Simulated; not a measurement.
Records of electronic-structure calculations.

**Zr2BAs, from a guessed structure to a relaxed one**

It takes space group R-3m (No. 166, trigonal). Conventional cell: a = 3.558 Å, b = 3.558 Å, c = 18.429 Å, α = 90.00°, β = 90.00°, γ = 120.00°. Nearest to Zr lie 3 B at 2.45 Å and 3 As at 2.69 Å. Nearest to As lie 6 Zr at 2.69 Å. B has 6 Zr at 2.45 Å nearest. Farther neighbours are not listed.

```
Zr As B
1.0
     1.77916    1.02720    6.14313
    -1.77916    1.02720    6.14313
     0.00000   -2.05439    6.14313
Zr As B
2 1 1
Cartesian
  0.0000 0.0000 4.8086
  0.0000 0.0000 13.6208
  0.0000 0.0000 9.2147
  0.0000 0.0000 0.0000
```

```
method               : DFT, PBEsol, plane-wave PAW, files of the set soft_1, scalar-relativistic, no spin, cell and ions relaxed at zero pressure; PAW set soft_1
program              : unnamed code
settings             : cutoff 420 eV, 9×9×9 k-mesh, Fermi-Dirac occupations, smearing width 0.05 eV, PAW set soft 1
cost                 : 1 run, 19 s in all on 4 threads of Arm Neoverse V1, shared host (the runs of this entry)
space group, relaxed : R-3m
conventional cell    : a = 3.558, b = 3.558, c = 18.429 Å; α = 90.0°, β = 90.0°, γ = 120.0°
volume per atom      : 16.84 Å³ (guess 14.42)
```

Zr2BAs relaxes to R-3m with a = 3.558, b = 3.558 and c = 18.429 Å. The guessed volume was 14 % too small.

[Logs are printed without paths, hosts, clocks, repeated set-up lines and the standing remarks that a program may print on its own settings, such as how far it seeks lower states.]

[Hosts, paths, dates, database ids (printed as entryN), source tags and the programs' standing remarks are cut or masked in the printed files.]
